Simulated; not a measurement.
# Ge, the end x = 1 of the diamond Si-Ge line (64 atoms): from LDA to hybrid functionals, part 2 of 3

Aim: see how levels and forces of Ge, the end x = 1 of the diamond Si-Ge line (64 atoms) change from semilocal to hybrid functionals, and at what cost.

Kohn-Sham DFT, PBE, PAW (set soft_2), plane waves.

The cell: 64 Ge. The host structure and its lattice constant were typed by rule, without a check against the phase diagram. Only the Γ point is sampled, in a cell whose shortest periodic width is 12 Å.

So far. Step 3 (Functional HSE06): Forces differ from the reference by 60 meV/Å r.m.s., 26 % of their size; the pressure by -4.8 GPa. It took 6.9 min and 35 cycles; the reference's time can't be set against it, since the two runs asked for unlike analyses.

## Step 4: Functional r2SCAN (500 eV)

The meta-GGA r2SCAN uses the kinetic energy density as well as the density and its gradient. Besides, the cutoff goes from 420 to 500 eV.

This step: Kohn-Sham DFT, r2SCAN, PAW (set soft_2), plane waves.

Input file input.yaml:

```yaml
crystal:
  lattice:
    - [11.52, 0.0, 0.0]
    - [0.0, 11.52, 0.0]
    - [0.0, 0.0, 11.52]
  atoms:
    [... the 64 atom lines of step 2 ...]
kpoints:
  mp_grid: { grid: [1, 1, 1] }
hamiltonian:
  xc: r2scan
scf:
  occupations: { method: fermi_dirac, width: 0.05 }
output:
  forces: true
  stress: true
  populations: true
  dos:
    method: { smearing: { sigma: 0.08 } }
    de: 0.1
    projected: { site_lists: { Ge: [Ge] } }
  eigenvalues: true
```

Run with:

```
$ dft run input.yaml --threads 4 --pin off --max-ram 8192MiB --backend cpu --events-out ev --progress --plain --runs-dir out
```

Numbers of over 12 decimals in the logs are rounded to 6 here.

Log:

```text
[...]
Crystal: 64 atoms, lattice volume = 1528.824 Å³
Basis set: ecut = 500 eV, 38911 PW (Γ), exchange–correlation on 360×360×360 points (64 copies of the dense FFT grid, shifted against one another)
Bands: 538, of which v1, the nominal top of the filled ones, is band 448 counted from 1 (447 counted from 0)
Symmetry: 1 space group operations
[...]
k-points: 1
[...]
SCF iter   1: F=—  HF=-275376.395131 eV  |F-HF|=—  |Δ(HF+E_count)|=         —  Δρ=6.09e-3  dr2=2.52e-1  dr2_τ=1.30e-1  ethr=1.77e-3  ⟨swp⟩=5.0  Hψ=1659  notcnv=0  defer=55
[...]
SCF iter   7: F=—  HF=-275376.617677 eV  |F-HF|=—  |Δ(HF+E_count)|=   9.50e-8  Δρ=2.09e-6  dr2=3.28e-7  dr2_τ=1.65e-9  ethr=1.57e-10  ⟨swp⟩=3.0  Hψ=1058  notcnv=0  defer=61
SCF iter   8: F=-275376.617677 eV  HF=-275376.617677 eV  |F-HF|=5.37e-8  |Δ(HF+E_count)|=   5.20e-8  Δρ=7.61e-7  dr2=6.02e-8  dr2_τ=1.41e-10  ethr=1.12e-11  ⟨swp⟩=12.0  Hψ=2046  notcnv=0
SCF 1 converged in 8 iterations: F = -275376.617677 eV  dr2 = 6.02e-8
[...]
SCF converged after 8 iterations
Free energy (F): -275376.617677 eV
[...]
Internal energy: -275376.381570 eV  (E = F + TS)
E sigma→0 (E₀):  -275376.499624 eV
Entropy (-TS):   -0.236107 eV (-3.689 meV/atom)
Fermi energy:    7.770935 eV
[...]
Σ components = -275376.617677   (vs F -275376.617677, Δ=0.00e0)
--- Forces (eV/Å), atoms counted from 1 ---
  atom   1  Ge     0.19704340    -0.09618241     0.53961228
  atom   2  Ge    -0.27286947     0.13425397     0.06376455
  atom   3  Ge    -0.04963630     0.25854970    -0.04185291
  atom   4  Ge    -0.00085675    -0.17768515    -0.59853064
[...]
atom  64  Ge    -0.18935768    -0.33183332    -0.04369046
  max |Σ_I F_I| component: 4.76e-6 eV/Å
--- Stress (GPa, compression-positive) ---
       -1.166577      -0.139590       0.026950
       -0.139590      -1.160207       0.037538
        0.026950       0.037538      -1.146831
  P = ⅓ Tr σ = -1.1579 GPa (-11.579 kbar)
--- Band table (eV) ---
[...]
--- Löwdin populations: 64 sites ---
  site symbol       q [e]
     0     Ge     13.9733
     1     Ge     13.9810
     2     Ge     13.9872
[...]
63     Ge     13.9829
  spilling = 0.001465 (of n_electrons = 896.000000)
```

Wall time 49 s (4 threads of Intel Xeon 6975P-C (Granite Rapids), shared host); peak memory 4.8 GiB; 3 min of CPU time.

Forces differ from the reference by 21 meV/Å r.m.s., 9.3 % of their size; the pressure by -3.4 GPa. It took 49 s and 8 cycles; the reference's time can't be set against it, since the two runs asked for unlike analyses.

## Step 5: Functional LDA

LDA has no gradient correction and tends to overbind.

This step: Kohn-Sham DFT, LDA, PAW (set soft_2), plane waves.

Edit input.yaml of step 4 so:

```diff
@@ -10,3 +10,3 @@
 hamiltonian:
-  xc: r2scan
+  xc: lda
 scf:
```

Log:

```text
[...]
Crystal: 64 atoms, lattice volume = 1528.824 Å³
Basis set: ecut = 420 eV, 29855 PW (Γ)
Bands: 538, of which v1, the nominal top of the filled ones, is band 448 counted from 1 (447 counted from 0)
Symmetry: 1 space group operations
[...]
k-points: 1
[...]
SCF iter   1: F=—  HF=-269796.297284 eV  |F-HF|=—  |Δ(HF+E_count)|=         —  Δρ=6.81e-3  dr2=2.90e-1  ethr=1.77e-3  ⟨swp⟩=5.0  Hψ=1659  notcnv=0  defer=56
[...]
SCF iter   8: F=—  HF=-269796.190462 eV  |F-HF|=—  |Δ(HF+E_count)|=   3.36e-8  Δρ=1.71e-6  dr2=1.26e-7  ethr=1.12e-11  ⟨swp⟩=11.0  Hψ=2094  notcnv=0
SCF iter   9: F=-269796.190462 eV  HF=-269796.190462 eV  |F-HF|=1.53e-8  |Δ(HF+E_count)|=   1.80e-8  Δρ=5.77e-7  dr2=1.77e-8  ethr=1.12e-11  ⟨swp⟩=3.0  Hψ=1444  notcnv=0
SCF 1 converged in 9 iterations: F = -269796.190462 eV  dr2 = 1.77e-8
[...]
SCF converged after 9 iterations
Free energy (F): -269796.190462 eV
[...]
Internal energy: -269795.847636 eV  (E = F + TS)
E sigma→0 (E₀):  -269796.019049 eV
Entropy (-TS):   -0.342826 eV (-5.357 meV/atom)
Fermi energy:    7.466500 eV
[...]
Σ components = -269796.190462   (vs F -269796.190462, Δ=0.00e0)
--- Forces (eV/Å), atoms counted from 1 ---
  atom   1  Ge     0.15499357    -0.10024844     0.46352639
  atom   2  Ge    -0.20689291     0.11346380     0.04463417
  atom   3  Ge    -0.04937809     0.19960404     0.01922565
  atom   4  Ge    -0.01720385    -0.16138301    -0.51838483
[...]
atom  64  Ge    -0.15720283    -0.25537486    -0.05930600
  max |Σ_I F_I| component: 4.68e-5 eV/Å
--- Stress (GPa, compression-positive) ---
       -1.871747      -0.221342       0.032564
       -0.221342      -1.862853       0.063489
        0.032564       0.063489      -1.877511
  P = ⅓ Tr σ = -1.8707 GPa (-18.707 kbar)
--- Band table (eV) ---
[...]
--- Löwdin populations: 64 sites ---
  site symbol       q [e]
     0     Ge     13.9775
     1     Ge     13.9843
     2     Ge     13.9848
[...]
63     Ge     13.9861
  spilling = 0.001284 (of n_electrons = 896.000000)
```

The job ended after 16 s (4 threads; peak memory 2.2 GiB).

Forces differ from the reference by 31 meV/Å r.m.s., 13 % of their size; the pressure by -4.1 GPa.

## Step 6: Functional PBEsol

PBEsol restores the gradient expansion of exchange for slowly varying densities and usually gives shorter bonds in solids than PBE.

This step: Kohn-Sham DFT, PBEsol, PAW (set soft_2), plane waves.

Edit input.yaml of step 5 so:

```diff
@@ -10,3 +10,3 @@
 hamiltonian:
-  xc: lda
+  xc: pbesol
 scf:
```

Log:

```text
[...]
Crystal: 64 atoms, lattice volume = 1528.824 Å³
Basis set: ecut = 420 eV, 29855 PW (Γ), exchange–correlation on 160×160×160 points (8 copies of the dense FFT grid, shifted against one another)
Bands: 538, of which v1, the nominal top of the filled ones, is band 448 counted from 1 (447 counted from 0)
Symmetry: 1 space group operations
[...]
k-points: 1
[...]
SCF iter   1: F=—  HF=-272214.647230 eV  |F-HF|=—  |Δ(HF+E_count)|=         —  Δρ=3.55e-3  dr2=1.06e-1  ethr=1.77e-3  ⟨swp⟩=5.0  Hψ=1659  notcnv=0  defer=56
[...]
SCF iter   8: F=—  HF=-272214.606132 eV  |F-HF|=—  |Δ(HF+E_count)|=   6.69e-9  Δρ=2.81e-6  dr2=4.73e-7  ethr=2.16e-10  ⟨swp⟩=2.0  Hψ=576  notcnv=0  defer=61
SCF iter   9: F=-272214.606132 eV  HF=-272214.606132 eV  |F-HF|=2.57e-8  |Δ(HF+E_count)|=   8.83e-8  Δρ=9.44e-7  dr2=3.80e-8  ethr=1.12e-11  ⟨swp⟩=9.0  Hψ=2117  notcnv=0
SCF 1 converged in 9 iterations: F = -272214.606132 eV  dr2 = 3.80e-8
[...]
SCF converged after 9 iterations
Free energy (F): -272214.606132 eV
[...]
Internal energy: -272214.212529 eV  (E = F + TS)
E sigma→0 (E₀):  -272214.409331 eV
Entropy (-TS):   -0.393603 eV (-6.150 meV/atom)
Fermi energy:    7.705216 eV
[...]
Σ components = -272214.606132   (vs F -272214.606132, Δ=0.00e0)
--- Forces (eV/Å), atoms counted from 1 ---
  atom   1  Ge     0.16630681    -0.10472224     0.47599569
  atom   2  Ge    -0.22004433     0.10868943     0.05962832
  atom   3  Ge    -0.04483909     0.21639537    -0.00702651
  atom   4  Ge    -0.02471366    -0.16840049    -0.53066562
[...]
atom  64  Ge    -0.16682209    -0.26881878    -0.03812845
  max |Σ_I F_I| component: 1.04e-5 eV/Å
--- Stress (GPa, compression-positive) ---
       -0.238154      -0.232093       0.033656
       -0.232093      -0.227476       0.067394
        0.033656       0.067394      -0.247115
  P = ⅓ Tr σ = -0.2376 GPa (-2.376 kbar)
--- Band table (eV) ---
[...]
--- Löwdin populations: 64 sites ---
  site symbol       q [e]
     0     Ge     13.9771
     1     Ge     13.9847
     2     Ge     13.9855
[...]
63     Ge     13.9863
  spilling = 0.001280 (of n_electrons = 896.000000)
```

Wall time 18 s (4 threads); peak memory 2.3 GiB; 64 s of CPU time.

Forces differ from the reference by 16 meV/Å r.m.s., 6.8 % of their size; the pressure by -2.5 GPa.

## Step 7: Another try, on a changed input

The input is spoilt on purpose; the run shows how that looks.

This step: Kohn-Sham DFT, PBE, PAW (set soft_2), localised support functions (medium).

input.yaml, the sections that differ from step 6:

```yaml
hamiltonian:
  xc: pbe
scf:
  occupations: { method: fermi_dirac, width: 0.05 }
  eigensolver: { kind: { support_functions: { accuracy: medium, radius: 1.5 } } }
  max_iter: 50
output:
  forces: true
# crystal, kpoints: as in step 6
```

Log:

```text
Warning: scf.eigensolver.kind.support_functions: disabling space-group detection — the functions' gradient is summed over unrotated k-points, so no spatial operation reduces the k-mesh or symmetrises the density; time reversal is kept, so that k and −k are solved as one point where they differ and the mesh holds both, and exact exchange and, on two spinor components, a DFT+U term hold to it where the run has them: [...]
settings of this run that can trade accuracy for cost: scf.eigensolver.kind.support_functions [...]
Engine: dft, x86_64-unknown-linux-gnu
Pseudopotentials: kind: paw
Pseudopotential: Ge, paw, valence charge 14, recommended cutoff 420 eV (normal), Ge.paw
[... 5 lines on functional and potentials left out ...]
Error: SCF: the radius of support functions is under 4.09 Å, the least for these sites at the functions' level (scf.eigensolver.kind.support_functions.accuracy). Use scf.eigensolver.kind: auto, or type scf.eigensolver.kind.support_functions.radius at least as long, [...]
```

Wall time 0.58 s (4 threads); peak memory 0.25 GiB.

The program refuses radii under 4.09 Å for these atoms at this level.

## Step 8: Another setting: scf.eigensolver.kind = "davidson"

Changed here: scf.eigensolver.kind = "davidson".

This step: Kohn-Sham DFT, PBE, PAW (set soft_2), plane waves.

input.yaml, the sections that differ from step 7:

```yaml
scf:
  occupations: { method: fermi_dirac, width: 0.05 }
  eigensolver: { kind: davidson }
output:
  forces: true
  stress: true
  populations: intrinsic
  dos:
    method: { smearing: { sigma: 0.1 } }
    de: 0.1
    projected: { site_lists: { Ge: [Ge] } }
  eigenvalues: true
# crystal, kpoints, hamiltonian: as in step 7
```

Log:

```text
[...]
Crystal: 64 atoms, lattice volume = 1528.824 Å³
Basis set: ecut = 420 eV, 29855 PW (Γ), exchange–correlation on 160×160×160 points (8 copies of the dense FFT grid, shifted against one another)
Bands: 538, of which v1, the nominal top of the filled ones, is band 448 counted from 1 (447 counted from 0)
Symmetry: 1 space group operations
[...]
k-points: 1
[...]
SCF iter   1: F=—  HF=-274870.420635 eV  |F-HF|=—  |Δ(HF+E_count)|=         —  Δρ=2.04e-3  dr2=4.08e-2  ethr=1.77e-3  ⟨swp⟩=20.0  Hψ=2807  notcnv=4  reapply=1
[...]
SCF iter   9: F=—  HF=-274870.439862 eV  |F-HF|=—  |Δ(HF+E_count)|=   1.82e-7  Δρ=1.83e-6  dr2=1.58e-7  ethr=8.76e-11  ⟨swp⟩=3.0  Hψ=1117  notcnv=0
SCF iter  10: F=-274870.439862 eV  HF=-274870.439862 eV  |F-HF|=4.30e-8  |Δ(HF+E_count)|=   9.37e-9  Δρ=7.51e-7  dr2=4.77e-8  ethr=1.76e-11  ⟨swp⟩=3.0  Hψ=1051  notcnv=0
SCF 1 converged in 10 iterations: F = -274870.439862 eV  dr2 = 4.77e-8
[...]
SCF converged after 10 iterations
Free energy (F): -274870.439862 eV
[...]
Internal energy: -274870.031237 eV  (E = F + TS)
E sigma→0 (E₀):  -274870.235550 eV
Entropy (-TS):   -0.408625 eV (-6.385 meV/atom)
Fermi energy:    7.883452 eV
[...]
Σ components = -274870.439862   (vs F -274870.439862, Δ=0.00e0)
--- Forces (eV/Å), atoms counted from 1 ---
  atom   1  Ge     0.17797102    -0.10484724     0.49652793
  atom   2  Ge    -0.23951455     0.11076525     0.07062137
  atom   3  Ge    -0.04265678     0.23590977    -0.03344170
  atom   4  Ge    -0.02303164    -0.17567793    -0.55395318
[...]
atom  64  Ge    -0.17575220    -0.29095822    -0.02553921
  max |Σ_I F_I| component: 9.69e-6 eV/Å
--- Stress (GPa, compression-positive) ---
        2.271459      -0.232390       0.033700
       -0.232390       2.281890       0.067605
        0.033700       0.067605       2.265723
  P = ⅓ Tr σ = 2.2730 GPa (22.730 kbar)
--- Band table (eV) ---
[...]
--- intrinsic populations: 64 sites ---
  site symbol       q [e]
     0     Ge     13.9951
     1     Ge     14.0025
     2     Ge     14.0036
[...]
63     Ge     14.0039
  spilling = 0.000000 (of n_electrons = 896.000000)
```

It took 30 s on 4 threads; peak memory 2.7 GiB.

Forces differ from the reference by 0.004 meV/Å r.m.s., 0.0019 % of their size. It took 30 s and 10 cycles; the reference's time can't be set against it, since the two runs asked for unlike analyses.

## Step 9: All settings compared

Each row is set against the plane-wave reference (Kohn-Sham DFT, PBE, PAW (set soft_2), plane waves; r.m.s. force component 0.231 eV/Å). Energies are set beside the reference only for runs with its functional, potentials and electron count. Times are for 4 threads of Intel Xeon 6975P-C (Granite Rapids), shared host. The reference's time includes grids, which some other runs skip.

```csv
run,"Δ force, r.m.s. (meV/Å)",share of r.m.s. force (%),Δ energy (meV/atom),Δ pressure (GPa),cycles,time,host memory (GiB)
reference,-,-,-,-,9,17 s,2.3
functional HSE06,59.9,26.0,-,-4.78,35,6.9 min,6.1
functional r2SCAN (500 eV),21.5,9.29,-,-3.43,8,49 s,4.8
functional LDA,30.6,13.3,-,-4.14,9,16 s,2.2
functional PBEsol,15.8,6.84,-,-2.51,9,18 s,2.3
scf.eigensolver.kind = "davidson",0.004,0.0019,0,0,10,30 s,2.7
```

## Step 10: The reference in detail

With the settings judged, the reference run is read for its physics.

Length of the force by element:

```csv
element,coordination,atoms,mean length of the force (eV/Å),spread,least,most
Ge,all,64,0.362,0.170,0.079,0.855
```

The mean of these charges, 0.019 e, is only the charge that the projection spills.

Löwdin charges by element (they lack the spilled electrons, 0.019 e an atom on average):

```csv
element,coordination,atoms,mean charge (e),spread,least,most
Ge,all,64,0.0188,0.0031,0.0124,0.0248
```

States in the cell by windows of 1 eV, zero at the Fermi level; the larger projections on atomic orbitals stand beside the total:

```csv
from (eV),to (eV),total,Ge p,Ge s
-14,-13,0.0,0.0,0.0
-13,-12,2.0,0.0,2.0
-12,-11,12.0,2.8,9.1
-11,-10,32.0,7.9,24.0
-10,-9,0.0,0.0,0.0
-9,-8,36.0,11.8,24.1
-8,-7,8.0,4.8,3.1
-7,-6,24.0,10.4,13.4
-6,-5,0.0,0.0,0.0
-5,-4,12.0,4.6,7.3
-4,-3,48.2,46.6,1.2
-3,-2,13.2,13.1,0.0
-2,-1,62.6,62.3,0.0
-1,0,5.8,2.6,3.1
0,1,23.7,14.8,7.4
1,2,34.0,23.3,9.2
2,3,18.5,12.6,3.8
3,4,17.0,14.1,0.4
```

The curve was stored every 0.100 eV, coarse against its broadening of 0.08 eV, so these counts are rough.

Between -25 and -14 eV lie 640 more states.

The levels nearest the highest filled one (over half full), pooled over k-points and spins:

```csv
level less the highest filled one (eV),occupation
-0.868,2
-0.855,2
-0.847,2
-0.830,2
-0.818,2
0,2.00
0.421,0.862
0.441,0.677
0.444,0.648
0.457,0.535
0.465,0.475
0.471,0.438
```

Electrostatic potential energy in the ac plane at fractional y = 0.001, with atoms of Ge within 0.2 Å of it. With pseudopotentials it is smooth inside the atoms' cores, unlike the true potential.

Ten even steps from '0' (-30 eV) to '9' (11 eV), each cell a mean:
```
01589999999997300158999999999730
35799999999998754689999999999864
89999999999999999999999999999998
99999988789999999999998878999999
99999852236999999999985223799999
99999720004899999999962000489999
99999730015899999999972001589999
99999875458999999999987546899999
99999999899999999999999989999999
78999999999999887899999999999988
23789999999998522479999999999852
00489999999996200048999999999620
01589999999997300158999999999730
45899999999998744689999999999874
89999999999999998999999999999999
99999987789999999999998878999999
99999852237999999999985223799999
99999720004899999999962000489999
99999730015899999999972001589999
99999875468999999999987546899999
99999999999999999999999989999999
88999999999999877889999999999988
24799999999998521368999999999853
00489999999997200048999999999720
```
Columns run along a (11.5 Å; values clipped at the 3rd and 97th percentile), rows up along c (11.5 Å). Atoms in or near the plane, at fractional coordinates: Ge at (0.00, 0.00), Ge at (0.25, 0.25), Ge at (0.00, 0.50), Ge at (0.25, 0.75), Ge at (0.50, 0.00), Ge at (0.75, 0.25), Ge at (0.50, 0.50), Ge at (0.75, 0.75).

[end of part 2 of 3]

[Logs are printed without paths, hosts, clocks, repeated set-up lines and the standing remarks that a program may print on its own settings, such as how far it seeks lower states.]

[Hosts, paths, dates, database ids (printed as entryN), source tags and the programs' standing remarks are cut or masked in the printed files.]
